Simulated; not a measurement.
## Se on Cu(110), longbridge start, 2x2 cell: photoemission fingerprints

Wanted: core-level shifts and unfolded surface bands for Se on Cu(110), longbridge start, 2x2 cell.

Method: DFT, PBE, plane-wave PAW, scalar-relativistic; PAW set soft_1.

Most raw output is cut from this account.

## Step 1: The starting structure

The cell holds 5 atoms: 5 Cu. Cell: a = 3.630 Å, b = 2.567 Å, c = 20.134 Å, α = 90.0°, β = 90.0°, γ = 90.0°. It derives from Cu. Vacuum lies along c.

As a file:

```cif
data_structure
_symmetry_space_group_name_H-M 'P 1'
_symmetry_Int_Tables_number 1
_cell_length_a 3.6300
_cell_length_b 2.5668
_cell_length_c 20.1336
_cell_angle_alpha 90.000
_cell_angle_beta 90.000
_cell_angle_gamma 90.000
_cell_volume 187.59
loop_
_atom_site_label
_atom_site_type_symbol
_atom_site_fract_x
_atom_site_fract_y
_atom_site_fract_z
_atom_site_occupancy
Cu1 Cu 0.00000 0.00000 0.62749 1
Cu2 Cu 0.50000 0.50000 0.56374 1
Cu3 Cu 0.00000 0.00000 0.50000 1
Cu4 Cu 0.50000 0.50000 0.43626 1
Cu5 Cu 0.00000 0.00000 0.37251 1
```

## Step 2: The clean face

The clean face is the reference for what the added atoms change.

Input file input.yaml:

```yaml
crystal:
  lattice:
    - [3.63, 0.0, 0.0]
    - [0.0, 2.5667976157, 0.0]
    - [0.0, 0.0, 20.1335952314]
  atoms:
    - { symbol: Cu, position: [0.0, 0.0, 0.627488289] }
    - { symbol: Cu, position: [0.5, 0.5, 0.563744145] }
    - { symbol: Cu, position: [0.0, 0.0, 0.5] }
    - { symbol: Cu, position: [0.5, 0.5, 0.436255855] }
    - { symbol: Cu, position: [0.0, 0.0, 0.372511711] }
kpoints:
  mp_grid: { grid: [12, 16, 1] }
scf:
  occupations: { method: fermi_dirac, width: 0.05 }
  n_extra_bands: 12
hamiltonian:
  xc: pbe
  pseudopotentials: { kind: paw, paw: { folder: soft_1 } }
output:
  forces: true
  write_potential: true
  volumetric_format: []
  dos:
    projected: true
    de: 0.05
    e_range: [-30, 12]
    method: { smearing: { sigma: 0.1, scheme: gaussian } }
efield:
  axis: 3
  dipole_correction: true
relax:
  f_tol: 0.03
  max_steps: 50
  constraints: [{ sites: [2, 3, 4] }]
```

Started as:

```sh
$ dft run input.yaml --threads 8 --pin off --max-ram 40960MiB --backend cuda --events-out ev --progress --plain --runs-dir out
```

The job ended after 4.5 s (1 × NVIDIA GB200 with 8 threads of Arm Neoverse V2, shared host; peak memory 1.4 GiB; 7.5 s of CPU time).

Relaxation path:

| step | energy less that of the first step (eV) | largest force component (eV/Å) |
| --- | --- | --- |
| 1 | 0.0000 | 0.4149 |
| 2 | -0.0156 | 0.2619 |
| 3 | -0.0261 | 0.0158 |
| 4 | -0.0261 | 0.0153 |

The run keeps the 4 symmetry operations that it works with, so distortions that break them were not tested.

The atoms that moved most (Å):

```csv
atom,dx,dy,dz,length
Cu1,0.000,0.000,-0.085,0.085
Cu2,0.000,0.000,0.044,0.044
```

Final coordinates:

```xyz
5
Lattice="3.6300 0.0000 0.0000 0.0000 2.5668 0.0000 0.0000 0.0000 20.1336" Properties=species:S:1:pos:R:3
Cu    0.0000    0.0000   12.5486
Cu    1.8150    1.2834   11.3946
Cu    0.0000    0.0000   10.0668
Cu    1.8150    1.2834    8.7834
Cu    0.0000    0.0000    7.5000
```

This step gave:

```
free energy                                    : -33124.0786 eV
energy at zero smearing                        : -33124.0701 eV
smearing term TS                               : 0.01700 eV
Fermi energy                                   : 2.188 eV
symmetry operations                            : 4
zero of energy                                 : Fermi level
share of occupied states in no projected shell : 0.0127 of the occupied states in the window
DOS at the Fermi level                         : 2.159 states/eV/cell
work function, upper face                      : 4.385 eV
work function, lower face                      : 4.348 eV
```

Maxima picked by a test of local sharpness, so broad peaks and shoulders can be missing; peaks within 0.45 eV of a curve's cut are left out. Valence peaks, by row:

| photon energy (eV) | binding energy (eV) | height (% of the maximum within 13 eV) | main shell | its share (%) |
| --- | --- | --- | --- | --- |
| 21.2 | 2.6 | 83.62 | Cu 3d | 99.73 |
| 21.2 | 1.75 | 100 | Cu 3d | 99.85 |
| 40.8 | 1.75 | 100 | Cu 3d | 99.9 |
| 150 | 1.75 | 100 | Cu 3d | 99.94 |
| 1487 | 2.6 | 83.73 | Cu 3d | 98.79 |
| 1487 | 1.75 | 100 | Cu 3d | 99.14 |
| 5415 | 2.6 | 86.03 | Cu 3d | 88.89 |
| 5415 | 1.75 | 100 | Cu 3d | 91.75 |

The planar mean, electrostatic potential oscillates, so the rows of the table below give means over windows of 1.19 Å about each position, cut where the curve ends. Its maxima inside the range that stand out by 2 % of the span (Å: eV): 8.2: -7.42, 9.4: -7.57, 10.7: -6.79, 11.9: -9.76. Its minima: 7.6: -10.7, 8.8: -11.4, 10.0: -11.4, 11.5: -11.6, 12.5: -11.2.

From the Fermi level. The planar mean, electrostatic potential by z; means over each step:

z (Å), planar mean, electrostatic potential (eV) and a bar from the least value:
```
     0.59        4.4 ##############################
     1.78        4.3 ##############################
     2.97        4.3 ##############################
     4.17        4.3 ##############################
     5.35        4.2 ##############################
     6.54        0.6 ######################
     7.73       -9.0 ##
     8.93       -9.6 #
    10.12       -9.5 #
    11.30       -9.9 
    12.49       -9.4 #
    13.69        2.1 #########################
    14.88        4.3 ##############################
    16.06        4.4 ##############################
    17.25        4.4 ##############################
    18.44        4.4 ##############################
    19.63        4.4 ##############################
```

The spectra weight each projected shell by its atomic cross section (Dirac–Hartree–Slater) and angular factor, for unpolarised light with the analyser at 90° from the beam. Broadening, on top of any smearing of the DOS itself: a Gaussian of 0.45 eV and a Lorentzian of 0.2 eV plus 0 times the binding energy (full widths), Fermi edge at 300 K. Each atom is damped by exp[−depth/(λ cos θ)], θ = 0° from the normal, λ from the universal curve. Curves are cut 10 eV under the photon energy, above any shell that the free atom's threshold puts out of reach, or at the lower edge of the window: 10.2 eV at 21.2 eV, 10.2 eV at 40.8 eV, 10.2 eV at 150 eV, 10.2 eV at 1486.7 eV and 10.2 eV at 5414.7 eV. Dipole terms alone, which is rough above 3 keV; no background, satellites or final-state effects.

How the area divides among the shells (%):

| shell | 21.2 eV | 40.8 eV | 150 eV | 1486.7 eV | 5414.7 eV |
| --- | --- | --- | --- | --- | --- |
| Cu 4s | 0.6 | 0.5 | 0.3 | 4.3 | 32.5 |
| Cu 3d | 99.3 | 99.4 | 99.7 | 95.6 | 67.1 |

At the Fermi level the DOS is 2.16 states/eV a cell.

## Step 3: Relaxation

System of this step: Cu20Se. The cell holds 21 atoms: 1 Se and 20 Cu. Its edges and angles: a = 7.260 Å, b = 5.134 Å, c = 21.534 Å, α = 90.0°, β = 90.0°, γ = 90.0°. It derives from Cu. How the cell was made: adsorbate; added: Se; site: longbridge; coverage 0.25 monolayer; cell: 2x2; on one face. Regions: ad, 1 atom (1 Se); L1, 4 atoms (4 Cu); L2, 4 atoms (4 Cu); L3, 4 atoms (4 Cu); rest, 8 atoms (8 Cu). Vacuum lies along c.

Levels and vacuum steps follow bond lengths, so the atoms are relaxed first. 12 atoms are held to stand for the bulk. A dipole correction cancels the field between unlike faces.

Input file input.yaml:

```yaml
crystal:
  lattice:
    - [7.26, 0.0, 0.0]
    - [0.0, 5.1335952314, 0.0]
    - [0.0, 0.0, 21.5335952314]
  atoms:
    - { symbol: Se, position: [0.250119893, 0.0, 0.651707022] }
    - { symbol: Cu, position: [0.0, 0.0, 0.586692333] }
    - { symbol: Cu, position: [0.5, 0.0, 0.586692333] }
    - { symbol: Cu, position: [0.0, 0.5, 0.586692333] }
    - { symbol: Cu, position: [0.5, 0.5, 0.586692333] }
    - { symbol: Cu, position: [0.25, 0.25, 0.527092494] }
    - { symbol: Cu, position: [0.75, 0.25, 0.527092494] }
    - { symbol: Cu, position: [0.25, 0.75, 0.527092494] }
    - { symbol: Cu, position: [0.75, 0.75, 0.527092494] }
    - { symbol: Cu, position: [0.0, 0.0, 0.467492655] }
    - { symbol: Cu, position: [0.5, 0.0, 0.467492655] }
    - { symbol: Cu, position: [0.0, 0.5, 0.467492655] }
    - { symbol: Cu, position: [0.5, 0.5, 0.467492655] }
    - { symbol: Cu, position: [0.25, 0.25, 0.407892816] }
    - { symbol: Cu, position: [0.75, 0.25, 0.407892816] }
    - { symbol: Cu, position: [0.25, 0.75, 0.407892816] }
    - { symbol: Cu, position: [0.75, 0.75, 0.407892816] }
    - { symbol: Cu, position: [0.0, 0.0, 0.348292978] }
    - { symbol: Cu, position: [0.5, 0.0, 0.348292978] }
    - { symbol: Cu, position: [0.0, 0.5, 0.348292978] }
    - { symbol: Cu, position: [0.5, 0.5, 0.348292978] }
kpoints:
  mp_grid: { grid: [4, 6, 1] }
scf:
  occupations: { method: fermi_dirac, width: 0.05 }
  n_extra_bands: 16
hamiltonian:
  xc: pbe
  pseudopotentials: { kind: paw, paw: { folder: soft_1 } }
output:
  forces: true
  write_potential: true
  volumetric_format: []
efield:
  axis: 3
  dipole_correction: true
relax:
  f_tol: 0.03
  max_steps: 45
  constraints: [{ sites: [9, 10, 11, 12, 13, 14, 15, 16, 17, 18, 19, 20] }]
```

Run time: 7.2 s. Hardware: 1 × NVIDIA GB200 with 8 threads; peak memory 1.7 GiB; 22 s of CPU time.

The steps of the relaxation:

```
step  energy less that of the first step (eV)  largest force component (eV/Å)
   1                                   0.0000                          0.4745
   2                                  -0.0544                          0.3746
   3                                  -0.1285                          0.1945
   4                                  -0.1366                          0.0621
   5                                  -0.1389                          0.0192
```

The run keeps the 2 symmetry operations that it works with, so distortions that break them were not tested.

The atoms that moved most (Å):

```
atom      dx      dy      dz  length
 Se1  -0.001   0.000  -0.276   0.276
 Cu2  -0.207   0.000  -0.022   0.208
 Cu3   0.207   0.000  -0.022   0.208
 Cu5   0.048   0.000  -0.054   0.072
 Cu4  -0.048   0.000  -0.054   0.072
 Cu6   0.000  -0.003   0.063   0.063
 Cu8   0.000   0.003   0.063   0.063
 Cu9   0.000  -0.021  -0.022   0.031
```

Final coordinates:

```cif
data_structure
_symmetry_space_group_name_H-M 'P 1'
_symmetry_Int_Tables_number 1
_cell_length_a 7.2600
_cell_length_b 5.1336
_cell_length_c 21.5336
_cell_angle_alpha 90.000
_cell_angle_beta 90.000
_cell_angle_gamma 90.000
_cell_volume 802.55
loop_
_atom_site_label
_atom_site_type_symbol
_atom_site_fract_x
_atom_site_fract_y
_atom_site_fract_z
_atom_site_occupancy
Se1 Se 0.25000 0.00000 0.63887 1
Cu2 Cu 0.97151 0.00000 0.58566 1
Cu3 Cu 0.52849 0.00000 0.58566 1
Cu4 Cu 0.99338 0.50000 0.58418 1
Cu5 Cu 0.50662 0.50000 0.58418 1
Cu6 Cu 0.25000 0.24950 0.53003 1
Cu7 Cu 0.75000 0.25404 0.52605 1
Cu8 Cu 0.25000 0.75050 0.53003 1
Cu9 Cu 0.75000 0.74596 0.52605 1
Cu10 Cu 0.00000 0.00000 0.46749 1
Cu11 Cu 0.50000 0.00000 0.46749 1
Cu12 Cu 0.00000 0.50000 0.46749 1
Cu13 Cu 0.50000 0.50000 0.46749 1
Cu14 Cu 0.25000 0.25000 0.40789 1
Cu15 Cu 0.75000 0.25000 0.40789 1
Cu16 Cu 0.25000 0.75000 0.40789 1
Cu17 Cu 0.75000 0.75000 0.40789 1
Cu18 Cu 0.00000 0.00000 0.34829 1
Cu19 Cu 0.50000 0.00000 0.34829 1
Cu20 Cu 0.00000 0.50000 0.34829 1
Cu21 Cu 0.50000 0.50000 0.34829 1
```

This step gave:

* free energy: -137966.7881 eV
* energy at zero smearing: -137966.7513 eV
* smearing term TS: 0.07374 eV
* Fermi energy: 2.029 eV
* symmetry operations: 2
* work function, upper face: 4.719 eV
* work function, lower face: 4.340 eV

The relaxation ends 6.6 meV an atom lower, with a largest force component of 0.019 eV/Å on the free atoms. Between step 2 and this run (21 atoms) the value for the work function, upper face moves from 4.39 eV to 4.72 eV (+8 %).

## Step 4: Bands by layer

The main run: bands along the zone's path, each state's share in the top and middle regions, the DOS and the planar potential. The cell holds 4 small cells, so the bands are unfolded.

Input file input.yaml:

```yaml
crystal:
  lattice:
    - [7.26, 0.0, 0.0]
    - [0.0, 5.1335952314, 0.0]
    - [0.0, 0.0, 21.5335952314]
  atoms:
    - { symbol: Se, position: [0.2499999647, 0.0, 0.6388737811] }
    - { symbol: Cu, position: [-0.0284916452, 0.0, 0.5856646221] }
    - { symbol: Cu, position: [0.528491352, 0.0, 0.5856644635] }
    - { symbol: Cu, position: [-0.0066157456, 0.5, 0.58417864] }
    - { symbol: Cu, position: [0.5066151425, 0.5, 0.5841783443] }
    - { symbol: Cu, position: [0.2499996341, 0.2494986595, 0.5300306884] }
    - { symbol: Cu, position: [0.7500000898, 0.2540425611, 0.5260519639] }
    - { symbol: Cu, position: [0.2499996341, 0.7505013405, 0.5300306884] }
    - { symbol: Cu, position: [0.7500000898, 0.7459574389, 0.5260519639] }
    - { symbol: Cu, position: [0.0, 0.0, 0.467492655] }
    - { symbol: Cu, position: [0.5, 0.0, 0.467492655] }
    - { symbol: Cu, position: [0.0, 0.5, 0.467492655] }
    - { symbol: Cu, position: [0.5, 0.5, 0.467492655] }
    - { symbol: Cu, position: [0.25, 0.25, 0.407892816] }
    - { symbol: Cu, position: [0.75, 0.25, 0.407892816] }
    - { symbol: Cu, position: [0.25, 0.75, 0.407892816] }
    - { symbol: Cu, position: [0.75, 0.75, 0.407892816] }
    - { symbol: Cu, position: [0.0, 0.0, 0.348292978] }
    - { symbol: Cu, position: [0.5, 0.0, 0.348292978] }
    - { symbol: Cu, position: [0.0, 0.5, 0.348292978] }
    - { symbol: Cu, position: [0.5, 0.5, 0.348292978] }
kpoints:
  mp_grid: { grid: [6, 8, 1] }
scf:
  occupations: { method: fermi_dirac, width: 0.05 }
  n_extra_bands: 20
hamiltonian:
  xc: pbe
  pseudopotentials: { kind: paw, paw: { folder: soft_1 } }
output:
  forces: true
  write_potential: true
  volumetric_format: []
  dos:
    projected:
      site_lists:
        adsorbate: [0]
        layer_1: [1, 2, 3, 4]
        layer_2: [5, 6, 7, 8]
        layer_3: [9, 10, 11, 12]
        other_layers: [13, 14, 15, 16, 17, 18, 19, 20]
    de: 0.05
    e_range: [-30, 12]
    method: { smearing: { sigma: 0.15, scheme: gaussian } }
  eigenstates:
    kpoints:
      - [0.0, 0.0, 0.0]
      - [-0.125, 0.0, 0.0]
      - [-0.25, 0.0, 0.0]
      - [-0.375, 0.0, 0.0]
      - [0.5, 0.0, 0.0]
      - [0.375, 0.0, 0.0]
      # [... 9 more points ...]
      - [0.0, -0.2, 0.0]
      - [0.0, -0.1, 0.0]
    e_range: [-8.0, 4.0]
    unfold:
      supercell_matrix: [[2, 0, 0], [0, 2, 0], [0, 0, 1]]
      layers:
        axis: 3
        edges: [0.162537, 0.443107, 0.443207, 0.557003, 0.557103, 0.824628]
efield:
  axis: 3
  dipole_correction: true
```

Elapsed: 7.5 s, on 1 × NVIDIA GB200 with 8 threads; peak memory 3.4 GiB.

This step gave:

* free energy: -137966.8276 eV
* energy at zero smearing: -137966.7942 eV
* smearing term TS: 0.06689 eV
* Fermi energy: 2.050 eV
* symmetry operations: 4
* share of occupied states in no projected shell: 0.0131 of the occupied states in the window
* DOS at the Fermi level: 8.031 states/eV/cell
* work function, upper face: 4.692 eV
* work function, lower face: 4.331 eV

A(k,E), total over k along the path and E. Zero: Fermi level.

Ten even steps from '_' (0.1 eV⁻¹) to '@' (10.4 eV⁻¹), each cell a mean:
```
________________......________....______________....______..______________
______________..__________________..______________....____________________
______..__________________________..________......____..______..__..______
......______..__________________................________..__________......
________......____________________..........______________..______________
______..__..________________________....................____........______
__....__..________________________..::::::::..........::..............____
..............______..............::......................::....::::..::..
----------------------::::::::--==--------------------::::::::------------
@@@@%%######################%%@@@@@@@@@@%%################**++++++**##@@@@
%%%%%%%%%%%%%%%%%%%%@@@@@@@@@@%%################********##%%%%%%%%%%%%%%%%
%%%%@@@@@@@@%%%%%%%%########**++++======++**####************##%%@@%%%%%%%%
################**********++++==========++++++**####%%%%%%%%%%%%%%%%######
--------------======++++******++++++++==========++++++++******++======----
....::::------------------========++++++++++++++======------------::::....
::::::::::::::::::::::........::::--==========----::::::::::::::::::::::::
::::::....__________________..................................::::..::::::
..::..____________________..____..____________________________....::......
::______..____________..______..____________________________________..::::
__..__________......________..____________________________________________
____..____________________..______________________________________________
______..________________..________________________________________________
```
Columns: k along the path (Å⁻¹) from 0 to 4.18 (not evenly spaced); rows upwards: E (eV) from -7.7 to 3.07.

A(k,E), top over k along the path and E. Zero: Fermi level.

Ten even steps from '_' (0.02 eV⁻¹) to '@' (2.47 eV⁻¹), each cell a mean:
```
......____............______......____......____..::..__......____....__..
__________..__....________________......________....::..____..____________
__________________________..__________________......__..______..__________
________..__..__________..______..______........________::________________
______..........________________________....______________..______..______
______..__..________________..______....................__........________
__........________________..______..............::....::................__
........................................................::::....::::......
--====------------------::::::::------------------------------------------
@@@@%%%%%%%%%%%%%%%%####******##############**############****++****##@@@@
%%%%%%############%%%%%%%%%%@@%%##########################@@@@%%%%%%%%%%%%
****######************######******++++++******++++++++++++**##%%%%######**
++++++++**++++++====++++++++++++++==============++++++++++++********++++++
--------------------======--======================================--------
::::::::----------------------------========--------------::::::::::::::::
......::::::::::::::............::::::::::::::::::::::::..................
............________................__________....__................::::..
..::..__________________....__________________________________............
..____....____________..____________________________________________......
__________________________________________________________________________
__________________________________________________________________________
__________________________________________________________________________
```
Columns: k along the path (Å⁻¹) from 0 to 4.18 (not evenly spaced); rows upwards: E (eV) from -7.7 to 3.07.

(Continued in part 2 of 3.)

[Logs are printed without paths, hosts, clocks, repeated set-up lines and the standing remarks that a program may print on its own settings, such as how far it seeks lower states.]

[Hosts, paths, dates, database ids (printed as entryN), source tags and the programs' standing remarks are cut or masked in the printed files.]

[Maps of the electrostatic potential energy from the program leave out the sawtooth potential of an applied field or a dipole correction, so their vacuum need not be flat; work functions include it.]
